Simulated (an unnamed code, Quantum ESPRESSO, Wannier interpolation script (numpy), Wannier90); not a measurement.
# honeycomb Sb sheet capped with H on both sides: spin Hall conductivity from Wannier functions, part 2 of 2

Wanted: a Wannier model of honeycomb Sb sheet capped with H on both sides with spin–orbit coupling and its spin Hall conductivity.

unnamed code; PBE, plane waves, spinors with spin–orbit coupling; Wannier interpolation.

So far. Step 5 (Topological invariants): The Z₂ index is 1: the filled bands are those of a quantum spin Hall system, with protected edge states across the direct gap. Step 6 (Wannier functions): The run wrote the overlaps, projections and energies for the next step.

## 8. A changed input

Level of this step: Wannier interpolation of PBE plane-wave DFT on spinors with spin-orbit coupling, PAW potentials; rigid bands, intrinsic parts (Wannier interpolation script (numpy)).

This run tests a mistake that is easy to make.

The input, berry.in:

```
seed = w
model = projections
fermi_energy = -1.30962
temperature = 100
threads = 4
meshes = 36 36 1  75 75 1
reduce_mesh = true
subspace_iterations = 15
spread_steps = 150
start = atomic
broadening = 0.05
outer_window = -13.07 -0.31
frozen_window = -13.07 -1.31
bands_file = bands.tsv
path = 0 0 0  0.5 -0 0  0.33333333 0.33333333 0  0 0 0
check_window = 1.71
```

On the command line:

```sh
> python berry.py berry.in
```

Numbers of over 12 decimals in the logs are rounded to 6 here.

Output:

```text
Wannier interpolation of Berry-phase quantities

 bands 84, functions 20, k-points 9 (3 3 1), neighbours 8
 states in the outer window: 12 to 16; frozen: 12 to 12
 Error: fewer states in the outer window than functions at some k-point
```

Run time: 0.54 s. Hardware: 4 threads of Arm Neoverse V1, shared host; peak memory 0.1 GiB.

The run ended with an error.

The program's message: “Error: fewer states in the outer window than functions at some k-point”

The change that led to it: outer_window = "-13.07 -0.31" and frozen_window = "-13.07 -1.31".

The subspace is picked from the outer window, which must hold at least as many states as functions at every k-point. Its top has to go up.

## 9. A variant

This run tests a mistake that is easy to make.

The input, input.yaml:

```yaml
crystal:
  lattice:
    - [5.2816851663, 0.0, 0.0]
    - [-2.6408425831, 4.5740735288, 0.0]
    - [0.0, 0.0, 16.55]
  atoms:
    - { symbol: Sb, position: [0.3333333333, 0.6666666667, 0.4975065636] }
    - { symbol: Sb, position: [0.6666666667, 0.3333333333, 0.5024934364] }
    - { symbol: H, position: [0.3333333333, 0.6666666667, 0.601677372] }
    - { symbol: H, position: [0.6666666667, 0.3333333333, 0.398322628] }
kpoints:
  mp_grid: { grid: [5, 5, 1] }
scf:
  occupations: { method: fermi_dirac, width: 0.05 }
  n_extra_bands: 10
  max_iter: 120
  lower_state_search: "off"
hamiltonian:
  xc: pbe
  pseudopotentials: { kind: paw_fr, paw: { folder: soft_1 } }
magnetization:
  noncollinear: true
  spin_orbit: true
checkpoint:
  read: ck
output:
  wannier:
    kmesh: [3, 3, 1]
    projections:
      - { species: Sb, l: s, shell: 5 }
      - { species: Sb, l: p, shell: 5 }
      - { species: H, l: s, shell: 1 }
    seedname: w
    disentanglement: { window: [-13.07, -0.81], conv_tol: 1.0e-07, mix: 1.0 }
    minimise: true
    stability_check: false
    conv_tol: 1.0e-05
    max_iter: 1500
    write_tb: true
```

On the command line:

```sh
> dft run input.yaml --threads 4 --pin off --max-ram 10240MiB --backend cpu --events-out ev --progress --plain --runs-dir out
```

Output:

```text
scf.n_extra_bands = 10 over 32 filled bands (N_el = 32.0): the run solves 42 bands
Engine: dft, aarch64-unknown-linux-gnu
Pseudopotentials: kind: paw_fr
Pseudopotential: Sb, paw, valence charge 15, recommended cutoff 420 eV (normal), soft_1/Sb.paw
Pseudopotential: H, paw, valence charge 1, recommended cutoff 420 eV (normal), soft_1/H.paw
Functional definition: PBE
  parameter kappa = 0.804
  parameter beta = 0.066725
  exchange = pbe_x(kappa = kappa, mu = beta*pi^2/3)
  correlation = pbe_c(beta = beta)
non-collinear run that drives no moment, with spin-orbit: no starting moment large enough to seed its density (crystal.atoms[].spin), no starting occupations that ask for one, no magnetisation constraint and no magnetic field, so the semilocal B_xc is pinned to zero
Crystal: 4 atoms, lattice volume = 399.828 Å³
Basis set: ecut = 420 eV, 7801 PW (Γ)
Bands: 42, of which v1, the nominal top of the filled ones, is band 32 counted from 1 (31 counted from 0)
Symmetry: 12 space group operations + 12 with time reversal
Magnetic group: BNS 164.86 (UNI 1316), of the structure as read, at distance tolerance 7.4e-5 Å
k-points: 5 of 25
Projection manifold: j_resolved (fully-relativistic pseudo-atomic orbitals)
Non-local potential: Sb, projectors of the file, resolved by j, l = 0: 2, l = 1: 4, l = 2: 4, l = 3: 2
Non-local potential: H, projectors of the file, resolved by j, l = 0: 2, l = 1: 2
PAW form: soft (Blöchl's): semilocal exchange-correlation on the pseudo side does not see the compensation charge
PAW one-centre angular grid: Sb, 590 points (default); XC on 96 Gauss nodes
PAW one-centre angular grid: H, 110 points (default); XC on 64 Gauss nodes
Initial density: read from a saved state, or passed on in memory by an earlier SCF of this step, an earlier step, the calling program or the single point that the run made first
Stability of the state it starts from, as read at its close in the noncollinear treatment: not read negative (Ritz values of 1 − χ₀K, real part plus size of imaginary part, from 1.0 to 1.3, by its mixing steps under the symmetry group of the SCF that read it)
Initial wavefunctions: pseudopotential atomic-orbital guess
Functional: x = pbe(κ = 0.804, μ = 0.219515), c = pbe(β = 0.066725)
iter 1 solved again at ethr=2.94e-7 eV; its pass at ethr=3.10e-3 eV (dr2=9.41e-5 eV) is discarded
SCF iter   1: F=—  HF=-13004.810649 eV  |F-HF|=—  |Δ(HF+E_count)|=         —  Δρ=1.51e-6  dr2=1.18e-8  dr2_m=0.00e0 (ungated)  ethr=2.94e-7  |M|=0.00e0 ∫|m|=0.00e0 μB  |m|>n=0.0e0 m-floor=0.0e0 τ_xc=0.0e0  β_m=0.30  ⟨swp⟩=4.2  Hψ=987  notcnv=0
eigensolver tolerance schedule: the retry pair's looser diagonalisation over-reported the residual by 7950.71 of it (diagonalisation noise at 3.07 of the residual, at the tolerance the schedule requests for it); recorded, not acted on — ethr = c·dr2/N_el stays at c = 1.0e-1
preconditioner: auto → Resta (q_TF=auto, 1.791 Å⁻¹)  ε∞=1.6  [insulator: Δε(μ)=1.392 eV  Ē_g=8.238 eV  σ=0.050 eV  W_gap=1.00  n_scr=50 (ndim 8)  ℏωp=6.4 eV  f_vac=0.713  D(μ)=0.00/eV (n_scr^D=0)  ε∞_Penn≈1.6  vacuum switching on, ρ_ref=4.9e-3 e/Å³]
spin=Noncollinear: Resta preconditioning applied to the charge; magnetization (m_x, m_y, m_z) channels mix plain (no charge-response kernel on spin).
SCF iter   2: F=-13004.810649 eV  HF=-13004.810649 eV  |F-HF|=2.10e-9  |Δ(HF+E_count)|=  5.00e-10  Δρ=9.81e-7  dr2=4.52e-9  dr2_m=0.00e0 (ungated)  ethr=3.70e-11  |M|=0.00e0 ∫|m|=0.00e0 μB  |m|>n=0.0e0 m-floor=0.0e0 τ_xc=0.0e0  ⟨swp⟩=9.8  Hψ=438  notcnv=0
SCF 1 converged in 2 iterations: F = -13004.810649 eV  dr2 = 4.52e-9
[...]
NSCF: frozen V_eff on 5 k-points
WARN: eigensolver did not converge in 5 slots of this pass, the one above among them; of largest residual over every band (k=0): 2 band(s) unlocked (lowest unlocked band 40, counted from 0; max residual 4.62e-5 eV among the unlocked bands, 4.62e-5 eV over every band); of lowest unlocked band (k=3): band 38
the Wannier pass solved 5 of the 9 points of its mesh, and has the states at the others by symmetry: states obtained by the crystal's operations at points that were solved too leave a residual of 2.18e-13 eV (read by the count's bands and the next), within 1.11e-5 eV
SCF converged after 2 iterations
Magnetization: |M| = 0.0000 μB,  M = (+0.0000, +0.0000, +0.0000) μB
Absolute magnetization: 0.0000 μB (∫|m|)
  site 0: m = (+0.0000, +0.0000, +0.0000) μB, |m| = 0.0000 μB  (R = 0.71 Å)
  site 1: m = (+0.0000, +0.0000, +0.0000) μB, |m| = 0.0000 μB  (R = 0.71 Å)
  site 2: m = (+0.0000, +0.0000, +0.0000) μB, |m| = 0.0000 μB  (R = 0.71 Å)
  site 3: m = (+0.0000, +0.0000, +0.0000) μB, |m| = 0.0000 μB  (R = 0.71 Å)
Free energy (F): -13004.810649 eV
Harris-Foulkes:  -13004.810649 eV  (|F-HF|=2.10e-9)
Internal energy: -13004.810649 eV  (E = F + TS)
E sigma→0 (E₀):  -13004.810649 eV
Entropy (-TS):   -0.000000 eV (-0.000 meV/atom)
Fermi energy:    -1.581811 eV
--- Per-component energies (eV) ---
  E_band       = -700.063318
  E_kinetic    = 349.307697
  E_local      = -11599.435844  (includes V_loc(G=0)·N_el)
  E_nonlocal   = 782.219507
  E_hartree    = 5343.237893
  E_xc         = -213.216511
  E_vxc        = -201.248901  (∫ρ·V_xc dr)
  E_paw        = -9094.701649  (= ΣΔE_a)
  E_vpaw       = -717.377676  (= ΣTr[D̂ρ^β])
  E_aug_tail   = -0.001521  (compensation charges beyond the density's cutoff)
  E_ewald      = 1427.779778
  E_smearing   = -0.000000  (= −TS)
  E_closure    = -0.000000  (closes the sum)
  Σ components = -13004.810649   (vs F -13004.810649, Δ=0.00e0)
--- Band table (eV; the first three rows and the last of 5) ---
  k-point 0: bands = [... 28 lower, -4.4207, -4.4207, -4.1568, -4.1568, -0.9280, -0.9280, -0.5671, -0.5671, ... 6 higher]
  k-point 1: bands = [... 28 lower, -4.5760, -4.5760, -3.7379, -3.7379, -0.6998, -0.6998, 0.0021, 0.0021, ... 6 higher]
  k-point 2: bands = [... 28 lower, -4.9072, -4.9072, -3.3375, -3.3375, 0.2221, 0.2221, 1.0094, 1.0094, ... 6 higher]
  k-point 4: bands = [... 28 lower, -5.2770, -5.2770, -2.3203, -2.3203, -0.4134, -0.4134, 1.2730, 1.2730, ... 6 higher]
Error: output.wannier: at mesh point 0 (counted from 0) output.wannier.disentanglement.window holds 14 states for 20 functions, beside 0 of inner shells that are left out. Raise the window's top, and output.wannier.disentanglement.top_band where it is typed. No Wannier file is written
```

Run time: 7.8 s. Hardware: 4 threads; peak memory 1.2 GiB.

The run ended with an error.

The program's message: “Error: output.wannier: at mesh point 0 (counted from 0) output.wannier.disentanglement.window holds 14 states for 20 functions, beside 0 of inner shells that are left out. Raise the window's top, and …”

The fault put into the input: outer window too narrow.

The subspace is picked from the outer window, which must hold at least as many states as functions at every k-point. Its top has to go up.

## 10. Summary of results

```json
{"Hall conductivities": "none obtained"}
```

No Hall value is taken from this chain: the model missed its limits, as told above.

[Logs and program files are shortened in this print: banners, set-up blocks, solver, clock and traceback lines can be left out without a mark of their own.]

[Logs are printed without paths, hosts, clocks, repeated set-up lines and the standing remarks that a program may print on its own settings, such as how far it seeks lower states.]

[Hosts, paths, dates, database ids (printed as entryN), source tags and the programs' standing remarks are cut or masked in the printed files.]

[Where a cell is said to come from a database of computed structures, the database is the Materials Project.]

[Lattice constants of own cells that a recipe calls measured were typed without a cited source.]

[This study's Quantum ESPRESSO runs used version 7.5.]
